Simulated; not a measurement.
# linear Bi chain under tension and compression

Does stretching change the magnetism or the channel count of the linear Bi chain?

Program: an electronic-structure code. Level of theory: DFT PBE, plane waves, PAW; relaxation of a chain's period, in the first sound run; inputs show where later runs differ. Results are calculated unless marked as measured.

## (1) The structure

The cell holds 1 atom: 1 Bi. Its edges and angles: a = 7.500 Å, b = 7.500 Å, c = 2.753 Å, α = 90.0°, β = 90.0°, γ = 90.0°. Vacuum lies along a and b. The structure's axis is c.

## (2) Relaxing the period

Band widths follow the bond lengths, so the chain is relaxed first. The atoms and the third cell vector are free; the box across stays fixed as vacuum. Moments are seeded so that a magnetic state can form if it lies lower. A Fermi-Dirac smearing is set since the result may be a metal. The pressure printed is a third of the stress's trace over the whole box, vacuum included; only the stress along the axis is relaxed.

The input, input.yaml:

```yaml
crystal:
  lattice:
    - [7.5, 0.0, 0.0]
    - [0.0, 7.5, 0.0]
    - [0.0, 0.0, 2.7528]
  atoms:
    - { symbol: Bi, position: [0.5, 0.5, 0.0], spin: 0.5 }
magnetization:
  spin_polarized: true
kpoints:
  mp_grid: { grid: [1, 1, 30] }
scf:
  occupations: { method: fermi_dirac, width: 0.05 }
hamiltonian:
  xc: pbe
relax:
  cell: { fix: [a, b, alpha, beta, gamma] }
  max_steps: 60
```

Command:

```sh
$ dft run input.yaml --threads 4 --pin off --max-ram 8192MiB --backend cpu --events-out ev --progress --plain --runs-dir out
```

Numbers of over 12 decimals in the logs are rounded to 6 here.

The program printed:

```text
Engine: dft, aarch64-unknown-linux-gnu
Pseudopotentials: kind: paw
Pseudopotential: Bi, paw, valence charge 15, recommended cutoff 420 eV (normal), Bi.paw
Functional definition: PBE
  parameter kappa = 0.804
  parameter beta = 0.066725
  exchange = pbe_x(kappa = kappa, mu = beta*pi^2/3)
  correlation = pbe_c(beta = beta)
Crystal: 1 atoms, lattice volume = 154.845 Å³
Basis set: ecut = 420 eV, 3089 PW (Γ), exchange–correlation on 108×108×40 points (8 copies of the dense FFT grid, shifted against one another)
Bands: 12, of which v1, the nominal top of the filled ones, is band 8 counted from 1 (7 counted from 0)
Symmetry: 16 space group operations
Space group: P4/mmm (ITA 123), of the structure as read, at distance tolerance 5.4e-5 Å
Magnetic group: BNS 123.339 (UNI 999), of the structure as read, at distance tolerance 5.4e-5 Å
k-points: 16 of 30
Non-local potential: Bi, projectors of the file, l = 0: 2, l = 1: 2, l = 2: 2, l = 3: 2
PAW form: soft (Blöchl's): semilocal exchange-correlation on the pseudo side does not see the compensation charge
PAW one-centre angular grid: Bi, 590 points (default); XC on 64 Gauss nodes
Initial density: superposition of atomic densities (neutral atoms: chi_scale 0, normalization atom)
Starting moments: Σ|m| = 0.5 μB on 1 of 1 site
Initial wavefunctions: pseudopotential atomic-orbital guess
Functional: x = pbe(κ = 0.804, μ = 0.219515), c = pbe(β = 0.066725)
iter 1 solved again at ethr=5.56e-4 eV; its pass at ethr=3.10e-3 eV (dr2=8.34e-2 eV) is discarded
SCF iter   1: F=—  HF=-12395.342374 eV  |F-HF|=—  |Δ(HF+E_count)|=         —  Δρ=9.18e-3 (↑9.18e-3 ↓8.21e-3)  dr2=8.57e-2  dr2_m=9.76e-2  M=0.019 μB ∫|m|=0.021 μB  β_m=0.30  ethr=5.56e-4  ⟨swp⟩=1.3  Hψ=3253  notcnv=0
preconditioner: auto → none  [insulator: Δε(μ)=0.251 eV  Ē_g=7.186 eV  σ=0.050 eV  W_gap=0.85  n_scr=12 (ndim 8)  ℏωp=5.6 eV  f_vac=0.612  D(μ)=0.41/eV (n_scr^D=0)  ε∞_Penn≈1.6]
SCF iter   2: F=—  HF=-12395.333030 eV  |F-HF|=—  |Δ(HF+E_count)|=   9.34e-3  Δρ=6.39e-3 (↑6.39e-3 ↓5.73e-3)  dr2=3.07e-2  dr2_m=4.85e-2  M=0.012 μB ∫|m|=0.014 μB  β_m=0.30  ethr=5.56e-4  ⟨swp⟩=2.0  Hψ=476  notcnv=0
SCF iter   3: F=—  HF=-12395.328700 eV  |F-HF|=—  |Δ(HF+E_count)|=   4.33e-3  Δρ=4.17e-3 (↑4.17e-3 ↓4.09e-3)  dr2=5.67e-4  dr2_m=2.41e-2  M=0.008 μB ∫|m|=0.010 μB  β_m=0.30  ethr=2.05e-4  ⟨swp⟩=2.7  Hψ=645  notcnv=0
SCF iter   4: F=—  HF=-12395.332359 eV  |F-HF|=—  |Δ(HF+E_count)|=   3.66e-3  Δρ=2.93e-3 (↑2.89e-3 ↓2.93e-3)  dr2=9.00e-5  dr2_m=1.20e-2  M=0.006 μB ∫|m|=0.007 μB  β_m=0.30  ethr=3.78e-6  ⟨swp⟩=2.4  Hψ=628  notcnv=0
SCF iter   5: F=—  HF=-12395.334176 eV  |F-HF|=—  |Δ(HF+E_count)|=   1.82e-3  Δρ=2.07e-3 (↑2.02e-3 ↓2.07e-3)  dr2=7.72e-6  dr2_m=5.95e-3  M=0.004 μB ∫|m|=0.005 μB  β_m=0.30  ethr=6.00e-7  ⟨swp⟩=2.2  Hψ=571  notcnv=0
SCF iter   6: F=—  HF=-12395.335068 eV  |F-HF|=—  |Δ(HF+E_count)|=   8.92e-4  Δρ=1.44e-3 (↑1.44e-3 ↓1.44e-3)  dr2=2.31e-7  dr2_m=2.95e-3  M=0.003 μB ∫|m|=0.004 μB  β_m=0.30  ethr=5.15e-8  ⟨swp⟩=2.8  Hψ=674  notcnv=0
SCF iter   7: F=—  HF=-12395.335515 eV  |F-HF|=—  |Δ(HF+E_count)|=   4.47e-4  Δρ=1.02e-3 (↑1.02e-3 ↓1.01e-3)  dr2=5.28e-8  dr2_m=1.46e-3  M=0.002 μB ∫|m|=0.003 μB  β_m=0.30  ethr=1.54e-9  ⟨swp⟩=3.2  Hψ=715  notcnv=0
Mixer restart at iter 7: flushing history
spin-set hold released at iteration 7 (site moments contracting): the magnetisation degrees of freedom join the quasi-Newton model from the next iteration; the mixer history was flushed
SCF iter   8: F=—  HF=-12395.335740 eV  |F-HF|=—  |Δ(HF+E_count)|=   2.25e-4  Δρ=7.16e-4 (↑7.16e-4 ↓7.15e-4)  dr2=2.39e-8  dr2_m=7.27e-4  M=0.002 μB ∫|m|=0.002 μB  β_m=0.65  ethr=3.52e-10  ⟨swp⟩=3.5  Hψ=742  notcnv=0
SCF iter   9: F=—  HF=-12395.335968 eV  |F-HF|=—  |Δ(HF+E_count)|=   2.28e-4  Δρ=7.87e-6 (↑7.87e-6 ↓7.83e-6)  dr2=6.17e-10  dr2_m=8.74e-8  M=0.000 μB ∫|m|=0.000 μB  β_m=0.82  ethr=1.60e-10  ⟨swp⟩=4.8  Hψ=981  notcnv=0
SCF iter  10: F=—  HF=-12395.335982 eV  |F-HF|=—  |Δ(HF+E_count)|=   1.35e-5  Δρ=2.44e-6 (↑2.44e-6 ↓2.28e-6)  dr2=1.19e-10  dr2_m=7.90e-9  M=0.000 μB ∫|m|=0.000 μB  β_m=0.91  ethr=4.12e-12  ⟨swp⟩=4.7  Hψ=1116  notcnv=0
SCF iter  11: F=—  HF=-12395.335982 eV  |F-HF|=—  |Δ(HF+E_count)|=   1.62e-8  Δρ=2.43e-7 (↑1.97e-7 ↓2.43e-7)  dr2=2.31e-10  dr2_m=1.87e-11  M=0.000 μB ∫|m|=0.000 μB  β_m=0.82  ethr=1.00e-12  ⟨swp⟩=4.0  Hψ=1050  notcnv=0
SCF iter  12: F=-12395.335982 eV  HF=-12395.335982 eV  |F-HF|=1.82e-12  |Δ(HF+E_count)|=  8.00e-11  Δρ=6.44e-8 (↑6.44e-8 ↓6.19e-8)  dr2=1.21e-11  dr2_m=3.81e-12  M=0.000 μB ∫|m|=0.000 μB  ethr=1.00e-12  ⟨swp⟩=2.7  Hψ=790  notcnv=0
WARN: the starting moments were not kept: the SCF closed with an absolute magnetisation of 1.6e-6 μB, where they sum to 0.5 μB in size (1 site). That is at most 0.1 of that sum. Measured as dr2_m measures the in/out step, that magnetisation stands 2.8e-13 eV from none, at or under the dr2_threshold of 1.0e-7 eV: it is no larger than a step whose dr2_m would equal this threshold. The system may hold no moment; this SC [...]
SCF 1 converged in 12 iterations: F = -12395.335982 eV  dr2 = 1.21e-11
  greatest PAW one-centre occupation: 0.987 electrons in one spin orbital (limit 2), on the Bi atom at site 0 (counted from 0), in its partial waves of l = 2
relax step   1: F+E_penalty+E_count = -12395.33598190 eV  Δ(F+E_penalty+E_count) = +0.000e0 eV  max|allowed force component| = 0.000e0 eV/Å  Δτ_max = 0.0000 Å  P = +1.146 GPa  Ω = 154.845 Å³  fix = [a, b, alpha, beta, gamma]  reactions: a +0.269, b +0.269 GPa  (12 SCF iters, dr2 threshold 1.00e-7 eV, accepted)
Crystal: 1 atoms, lattice volume = 162.394 Å³
Basis set: ecut = 420 eV, 3185 PW (Γ), exchange–correlation on 108×108×40 points (8 copies of the dense FFT grid, shifted against one another)
Initial density: handed on by an earlier stage of this run
Starting moments: Σ|m| = 0.5 μB on 1 of 1 site; this step starts from the density that it was given
Initial wavefunctions: those handed on with the density
iter 1 solved again at ethr=4.00e-5 eV; its pass at ethr=3.10e-3 eV (dr2=6.00e-3 eV) is discarded
SCF iter   1: F=—  HF=-12395.382321 eV  |F-HF|=—  |Δ(HF+E_count)|=         —  Δρ=8.30e-4 (↑6.20e-4 ↓8.30e-4)  dr2=6.15e-3  dr2_m=1.64e-4  M=-0.003 μB ∫|m|=0.004 μB  β_m=0.30  ethr=4.00e-5  ⟨swp⟩=2.1  Hψ=3436  notcnv=0
preconditioner: auto → none  [insulator: Δε(μ)=0.259 eV  Ē_g=6.752 eV  σ=0.050 eV  W_gap=0.86  n_scr=12 (ndim 8)  ℏωp=5.4 eV  f_vac=0.631  D(μ)=0.58/eV (n_scr^D=0)  ε∞_Penn≈1.6]
[...]
SCF iter   4: F=-12395.383115 eV  HF=-12395.383115 eV  |F-HF|=1.62e-9  |Δ(HF+E_count)|=   1.38e-7  Δρ=1.60e-6 (↑1.60e-6 ↓1.31e-6)  dr2=6.54e-9  dr2_m=2.49e-9  M=0.000 μB ∫|m|=0.000 μB  β_m=0.63  ethr=5.02e-10  ⟨swp⟩=2.8  Hψ=1380  notcnv=0
iter 5 did not close the SCF: its close was put off for a magnetic moment that had not settled (scf_convergence_deferred on its scf_iter line)
SCF iter   5: F=-12395.383115 eV  HF=-12395.383115 eV  |F-HF|=6.29e-10  |Δ(HF+E_count)|=   1.11e-9  Δρ=6.70e-7 (↑6.70e-7 ↓5.05e-7)  dr2=1.91e-10  dr2_m=4.68e-10  M=0.000 μB ∫|m|=0.000 μB  β_m=0.81  ethr=4.36e-11  ⟨swp⟩=1.8  Hψ=1175  notcnv=0
SCF iter   6: F=-12395.383115 eV  HF=-12395.383115 eV  |F-HF|=5.46e-12  |Δ(HF+E_count)|=  7.79e-10  Δρ=8.36e-8 (↑5.63e-8 ↓8.36e-8)  dr2=6.54e-12  dr2_m=6.00e-12  M=0.000 μB ∫|m|=0.000 μB  ethr=1.27e-12  ⟨swp⟩=1.0  Hψ=1142  notcnv=0
the starting moments were not kept: the SCF closed with an absolute magnetisation of 1.4e-6 μB, where they sum to 0.5 μB in size (1 site). That is at most 0.1 of that sum. Measured as dr2_m measures the in/out step, that magnetisation stands 3.6e-13 eV from none, at or under the dr2_threshold of 1.0e-7 eV: it is no larger than a step whose dr2_m would equal this threshold.
SCF 3 converged in 6 iterations: F = -12395.383115 eV  dr2 = 6.54e-12
relax step   3: F+E_penalty+E_count = -12395.38311480 eV  Δ(F+E_penalty+E_count) = -3.121e-3 eV  max|allowed force component| = 0.000e0 eV/Å  Δτ_max = 0.0000 Å  P = +0.114 GPa  Ω = 161.147 Å³  energy of the carried Pulay correction = -3.516e-4 eV  fix = [a, b, alpha, beta, gamma]  reactions: a +0.270, b +0.270 GPa  (6 SCF iters, dr2 threshold 1.00e-7 eV, accepted)
[...]
relax step   4: F+E_penalty+E_count = -12395.38349512 eV  Δ(F+E_penalty+E_count) = -3.803e-4 eV  max|allowed force component| = 0.000e0 eV/Å  Δτ_max = 0.0000 Å  P = +0.179 GPa  Ω = 160.598 Å³  energy of the carried Pulay correction = -3.213e-4 eV  fix = [a, b, alpha, beta, gamma]  reactions: a +0.270, b +0.270 GPa  (6 SCF iters, dr2 threshold 9.75e-8 eV, accepted)
Initial wavefunctions: pseudopotential atomic-orbital guess (no wavefunctions were taken with the density)
iter 1 solved again at ethr=1.85e-7 eV; its pass at ethr=3.10e-3 eV (dr2=2.78e-5 eV) is discarded
SCF iter   1: F=—  HF=-12395.381708 eV  |F-HF|=—  |Δ(HF+E_count)|=         —  Δρ=7.64e-5 (↑7.64e-5 ↓7.64e-5)  dr2=1.01e-6  dr2_m=7.87e-13  M=0.000 μB ∫|m|=0.000 μB  β_m=0.30  ethr=1.85e-7  ⟨swp⟩=3.9  Hψ=3880  notcnv=0
preconditioner: auto → none  [insulator: Δε(μ)=0.321 eV  Ē_g=6.855 eV  σ=0.050 eV  W_gap=0.92  n_scr=12 (ndim 8)  ℏωp=5.5 eV  f_vac=0.628  D(μ)=0.43/eV (n_scr^D=0)  ε∞_Penn≈1.6]
SCF iter   2: F=—  HF=-12395.382744 eV  |F-HF|=—  |Δ(HF+E_count)|=   1.04e-3  Δρ=5.34e-5 (↑5.34e-5 ↓5.34e-5)  dr2=4.72e-7  dr2_m=5.43e-13  M=0.000 μB ∫|m|=0.000 μB  β_m=0.61  ethr=6.73e-9  ⟨swp⟩=2.1  Hψ=473  notcnv=0
SCF iter   3: F=—  HF=-12395.383752 eV  |F-HF|=—  |Δ(HF+E_count)|=   1.01e-3  Δρ=2.98e-6 (↑2.98e-6 ↓2.98e-6)  dr2=9.09e-9  dr2_m=4.68e-14  M=-0.000 μB ∫|m|=0.000 μB  β_m=0.60  ethr=3.15e-9  ⟨swp⟩=2.6  Hψ=586  notcnv=0
SCF iter   4: F=—  HF=-12395.383752 eV  |F-HF|=—  |Δ(HF+E_count)|=   4.68e-8  Δρ=6.07e-7 (↑6.05e-7 ↓6.07e-7)  dr2=1.05e-9  dr2_m=2.28e-14  M=-0.000 μB ∫|m|=0.000 μB  β_m=0.71  ethr=6.06e-11  ⟨swp⟩=2.6  Hψ=515  notcnv=0
SCF iter   5: F=—  HF=-12395.383753 eV  |F-HF|=—  |Δ(HF+E_count)|=   9.56e-7  Δρ=9.79e-8 (↑9.79e-8 ↓9.71e-8)  dr2=1.59e-10  dr2_m=2.18e-15  M=-0.000 μB ∫|m|=0.000 μB  β_m=0.68  ethr=6.98e-12  ⟨swp⟩=3.2  Hψ=653  notcnv=0
SCF iter   6: F=—  HF=-12395.383733 eV  |F-HF|=—  |Δ(HF+E_count)|=   2.04e-5  Δρ=1.73e-7 (↑1.73e-7 ↓1.73e-7)  dr2=1.60e-10  dr2_m=2.59e-16  M=-0.000 μB ∫|m|=0.000 μB  β_m=0.84  ethr=1.06e-12  ⟨swp⟩=4.0  Hψ=768  notcnv=0
SCF iter   7: F=—  HF=-12395.383733 eV  |F-HF|=—  |Δ(HF+E_count)|=  2.44e-10  Δρ=1.58e-7 (↑1.58e-7 ↓1.58e-7)  dr2=1.34e-10  dr2_m=1.21e-16  M=-0.000 μB ∫|m|=0.000 μB  β_m=0.92  ethr=1.06e-12  ⟨swp⟩=1.0  Hψ=384  notcnv=0
SCF iter   8: F=—  HF=-12395.383733 eV  |F-HF|=—  |Δ(HF+E_count)|=  6.75e-10  Δρ=1.10e-7 (↑1.10e-7 ↓1.10e-7)  dr2=6.01e-11  dr2_m=1.95e-17  M=-0.000 μB ∫|m|=0.000 μB  β_m=0.68  ethr=1.00e-12  ⟨swp⟩=1.6  Hψ=420  notcnv=0
SCF iter   9: F=-12395.383733 eV  HF=-12395.383733 eV  |F-HF|=3.46e-11  |Δ(HF+E_count)|=  6.28e-10  Δρ=2.75e-8 (↑2.75e-8 ↓2.75e-8)  dr2=3.95e-12  dr2_m=1.01e-17  M=-0.000 μB ∫|m|=0.000 μB  ethr=1.00e-12  ⟨swp⟩=4.6  Hψ=1598  notcnv=0
the starting moments were not kept: the SCF closed with an absolute magnetisation of 2.1e-9 μB, where they sum to 0.5 μB in size (1 site). That is at most 0.1 of that sum. Measured as dr2_m measures the in/out step, that magnetisation stands 5.1e-19 eV from none, at or under the dr2_threshold of 1.0e-11 eV: it is no larger than a step whose dr2_m would equal this threshold.
SCF 5 converged in 9 iterations: F = -12395.383733 eV  dr2 = 3.95e-12
relax step   5: F+E_penalty+E_count = -12395.38373283 eV  Δ(F+E_penalty+E_count) = -2.377e-4 eV  max|allowed force component| = 0.000e0 eV/Å  Δτ_max = 0.0000 Å  P = +0.177 GPa  Ω = 160.598 Å³  fix = [a, b, alpha, beta, gamma]  reactions: a +0.269, b +0.269 GPa  stress off target by 8.51e-3 GPa on what of the cell is left free  SCF on the basis re-selected at this cell (its energy is not comparable with the rows above)  (9 SCF iters)
basis re-selected at this cell: Δ(F+E_penalty+E_count) = -2.377e-4 eV, ΔP = -0.002 GPa vs the last step (what re-selecting the basis moved, of the pressure what is left beyond the Pulay correction that the steps carried, after the strain that the cell walked since its last selection, with what the two solves' SCF thresholds leave and, on support functions, any second-order correction that the steps lacked; it is no measure of the basis error at this ecutwfc). This SCF's stress stands 8.51e-3 GPa from its target on what of the cell is left free (relax.cell.stress_tol is 5.00e-2 GPa) and its largest allowed force component is 0.00e0 eV/Å (relax.f_tol is 1.00e-2 eV/Å): [rest of the remark cut]
SCF converged after 9 iterations
Magnetization: -0.0000 μB (7.5000 up, 7.5000 down)
Absolute magnetization: 0.0000 μB (∫|ρ↑−ρ↓|, with the PAW one-centre terms)
Spin contamination: 0.0000 ħ² per cell (⟨S²⟩ above its minimum at these occupations)
Per-site moments (μB) at R_I (Å): [(-2.238541833254975e-11, 1.177718)]
Free energy (F): -12395.383733 eV
Harris-Foulkes:  -12395.383733 eV  (|F-HF|=3.46e-11)
Internal energy: -12395.378856 eV  (E = F + TS)
E sigma→0 (E₀):  -12395.381294 eV
Entropy (-TS):   -0.004877 eV (-4.877 meV/atom)
Fermi energy:    -1.397226 eV
--- Per-component energies (eV) ---
  E_band       = -271.893739
  E_kinetic    = 301.665408
  E_local      = -3136.486209  (includes V_loc(G=0)·N_el)
  E_nonlocal   = 559.235236
  E_hartree    = 1216.003505
  E_xc         = -149.750121
  E_vxc        = -142.135384  (∫ρ·V_xc dr)
  E_paw        = -10663.293258  (= ΣΔE_a)
  E_vpaw       = -286.179395  (= ΣTr[D̂ρ^β])
  E_aug_tail   = -0.000437  (compensation charges beyond the density's cutoff)
  E_ewald      = -522.752981
  E_smearing   = -0.004877  (= −TS)
  E_closure    = -0.000000  (closes the sum)
  Σ components = -12395.383733   (vs F -12395.383733, Δ=0.00e0)
--- Forces (eV/Å), atoms counted from 1 ---
  atom   1  Bi     0.00000000    -0.00000000     0.00000000
  max |Σ_I F_I| component: 1.89e-28 eV/Å
--- Stress (GPa, compression-positive) ---
        0.269472       0.000000       0.000000
        0.000000       0.269472       0.000000
        0.000000       0.000000      -0.008515
  P = ⅓ Tr σ = 0.1768 GPa (1.768 kbar)
--- Relaxed structure (4 steps of the walk, 4 accepted, 1 SCFs on fresh bases) ---
  F+E_penalty+E_count = -12395.38373283 eV   max|allowed force component| = 0.000e0 eV/Å   (the final SCF, on the basis selected at the relaxed cell)
  cell:  # Å, volume = 160.5979 Å³
    - [7.5, 0.0, 0.0]
    - [0.0, 7.5, 0.0]
    - [0.0, 0.0, 2.855074]
  atoms:
    - { symbol: Bi, position: [0.5, 0.5, 0.0] }
```

It took 5.5 s on 4 threads of Arm Neoverse V2, shared host; peak memory 0.4 GiB.

Step by step:

| step | energy less that of the first step (eV) | largest force component (eV/Å) | pressure (GPa) | volume (Å³) |
| --- | --- | --- | --- | --- |
| 1 | 0.0000 | 0.0000 | 1.15 | 154.84 |
| 2 | -0.0440 | 0.0000 | -0.01 | 162.39 |
| 3 | -0.0471 | 0.0000 | 0.11 | 161.15 |
| 4 | -0.0475 | 0.0000 | 0.18 | 160.60 |
| 5* | -0.0478 | 0.0000 | 0.18 | 160.60 |

Relaxation steps marked * repeat the geometry before them on a plane-wave basis chosen anew for their cell, so energy and pressure can jump there.

| cell as run | before | after | change |
| --- | --- | --- | --- |
| c (Å) | 2.753 | 2.855 | +3.7 % |

Final coordinates:

```
Bi
1.0
     7.50000    0.00000    0.00000
     0.00000    7.50000    0.00000
     0.00000    0.00000    2.85507
Bi
1
Direct
  0.50000 0.50000 0.00000
```

Numbers from this step:

```yaml
energy_at_zero_smearing: -12395.3813 eV
cell_length_along_the_wire: 2.855 Å
```

The cell's length comes to 2.855 Å with no moment.

## (3) At a set period, period over the relaxed period 0.88, k-mesh 1×1×32

This step: DFT PBE, plane waves, PAW; channels and complex bands of a perfect chain.

The period is set to 0.88 times the relaxed one: shorter bonds widen the bands.

The cell differs from the one that the last finished run ended in (c 2.855 → 2.512 Å).

input.yaml, the sections that differ from step 2:

```yaml
crystal:
  lattice:
    - [7.5, 0.0, 0.0]
    - [0.0, 7.5, 0.0]
    - [0.0, 0.0, 2.5124650846]
  atoms:
    - { symbol: Bi, position: [0.5, 0.5, 0.0], spin: 0.5 }
kpoints:
  mp_grid: { grid: [1, 1, 32] }
output:
  transmission:
    e_range: [-2, 2]
    de: 0.035
    kmesh: [1, 1]
    reduced_basis: true
    leads: [[0, 0]]
  stress: true
# magnetization, scf, hamiltonian: as in step 2
# relax: removed
```

The program printed:

```text
[...]
Crystal: 1 atoms, lattice volume = 141.326 Å³
Basis set: ecut = 420 eV, 2769 PW (Γ)
Bands: 12, of which v1, the nominal top of the filled ones, is band 8 counted from 1 (7 counted from 0)
Symmetry: 16 space group operations
[...]
k-points: 17 of 32
[...]
Starting moments: Σ|m| = 0.5 μB on 1 of 1 site
[...]
SCF iter   1: F=—  HF=-12394.705950 eV  |F-HF|=—  |Δ(HF+E_count)|=         —  Δρ=9.93e-3 (↑9.93e-3 ↓8.68e-3)  dr2=1.51e-1  dr2_m=9.40e-2  M=0.056 μB ∫|m|=0.056 μB  β_m=0.30  ethr=9.83e-4  ⟨swp⟩=1.1  Hψ=3546  notcnv=0
[...]
spin=Collinear: Resta preconditioning applied to the charge; magnetization (m = ρ↑ − ρ↓) channel mixes plain (no charge-response kernel on spin).
SCF iter   2: F=—  HF=-12394.680237 eV  |F-HF|=—  |Δ(HF+E_count)|=   2.57e-2  Δρ=6.97e-3 (↑6.97e-3 ↓5.90e-3)  dr2=5.70e-2  dr2_m=4.66e-2  M=0.047 μB ∫|m|=0.048 μB  β_m=0.30  ethr=9.83e-4  ⟨swp⟩=2.0  Hψ=490  notcnv=0
[...]
SCF iter  13: F=-12394.671933 eV  HF=-12394.671933 eV  |F-HF|=1.09e-11  |Δ(HF+E_count)|=  2.91e-11  Δρ=6.11e-8 (↑4.82e-8 ↓6.11e-8)  dr2=2.35e-12  dr2_m=3.69e-12  M=0.000 μB ∫|m|=0.000 μB  ethr=3.44e-12  ⟨swp⟩=3.0  Hψ=937  notcnv=0
SCF 1 converged in 13 iterations: F = -12394.671933 eV  dr2 = 2.35e-12
[...]
transmission: 8 of 48 steps passed
transmission: 12 of 48 steps passed
[...]
transmission: 48 of 48 steps passed
SCF converged after 13 iterations
Magnetization: 0.0000 μB (7.5000 up, 7.5000 down)
Absolute magnetization: 0.0000 μB (∫|ρ↑−ρ↓|, with the PAW one-centre terms)
[...]
Per-site moments (μB) at R_I (Å): [(2.456141768073774e-7, 1.036392)]
Free energy (F): -12394.671933 eV
[...]
Internal energy: -12394.666064 eV  (E = F + TS)
E sigma→0 (E₀):  -12394.668999 eV
Entropy (-TS):   -0.005869 eV (-5.869 meV/atom)
Fermi energy:    -0.680621 eV
[...]
--- Stress (GPa, compression-positive) ---
        0.267932       0.000000       0.000000
        0.000000       0.267932       0.000000
        0.000000       0.000000      14.049394
  P = ⅓ Tr σ = 4.8618 GPa (48.618 kbar)
--- Band table (eV; the first three rows and the last of 34) ---
  k-point 0 ↑: bands = [... 4 lower, -23.2622, -13.8556, -3.3085, -3.3085, 1.8059, 3.3302, 4.6275, 5.1672]
  k-point 1 ↑: bands = [... 4 lower, -23.2722, -13.8335, -3.2767, -3.2767, 1.8283, 3.3526, 4.6488, 5.1919]
  k-point 2 ↑: bands = [... 4 lower, -23.3015, -13.7670, -3.1820, -3.1820, 1.8955, 3.4197, 4.7128, 5.2659]
  k-point 16 ↓: bands = [... 4 lower, -22.8447, -7.4171, -5.7628, 1.9254, 1.9254, 6.1555, 6.1555, 7.3523]
--- Transmission ---
  basis      : 497 plane waves across, 4 finite elements along
  points     : 1, standing for a mesh of 1 x 1
  filling    : by the input's occupations and mesh, since the crystals that have channels conduct as metals do. If one of these is a semiconductor, that mesh has misplaced its level
  energies   : 115 from -2.000000 to 1.990000 eV about the Fermi level, 0.035000 eV apart; the leads are filled to 0.000000 eV, and channels, transmission and decay are at -0.005000 eV
  crystal 0  : Bi1, at the sites [0, 0], period 2.5125 Å: whole cells are its period
    offset         : up to 0.0000 Å between an atom of the period and one for which it stands
    filled         : 45.1 meV over the level at which it is neutral
    channels       : 3.000000e0 up, 3.000000e0 down
    conductance    : 4.1323e14 S/m² at 300 K; may be off by some 0.0 % by where its bands' edges are placed, 0.0 % from the distance to neutral
```

Run time: 20 s. Hardware: 4 threads; peak memory 0.47 GiB.

Numbers from this step:

* energy at zero smearing: -12394.6690 eV
* channels at the energy nearest the Fermi level, spin up: 3
* channels at the energy nearest the Fermi level, spin down: 3
* conductance of the lead as this run defines it: 3.000 G₀
* band gap: 0 eV

Table of open channels of the lead by energy, zero at the Fermi level:

| energy (eV) | spin up | spin down |
| --- | --- | --- |
| -2.000 | 3 | 3 |
| -1.790 | 3 | 3 |
| -1.615 | 3 | 3 |
| -1.405 | 3 | 3 |
| -1.195 | 3 | 3 |
| -0.985 | 3 | 3 |
| -0.810 | 3 | 3 |
| -0.600 | 3 | 3 |
| -0.390 | 3 | 3 |
| -0.215 | 3 | 3 |
| -0.005 | 3 | 3 |
| 0.205 | 3 | 3 |
| 0.415 | 3 | 3 |
| 0.590 | 3 | 3 |
| 0.800 | 3 | 3 |
| 1.010 | 3 | 3 |
| 1.185 | 3 | 3 |
| 1.395 | 3 | 3 |
| 1.605 | 3 | 3 |
| 1.815 | 3 | 3 |

At the computed energy nearest the Fermi level there are 3 spin-up and 3 spin-down channels, and the thermal average gives 3.00 G₀.

(Continued in part 2 of 2.)

[Logs are printed without paths, hosts, clocks, repeated set-up lines and the standing remarks that a program may print on its own settings, such as how far it seeks lower states.]

[Hosts, paths, dates, database ids (printed as entryN), source tags and the programs' standing remarks are cut or masked in the printed files.]
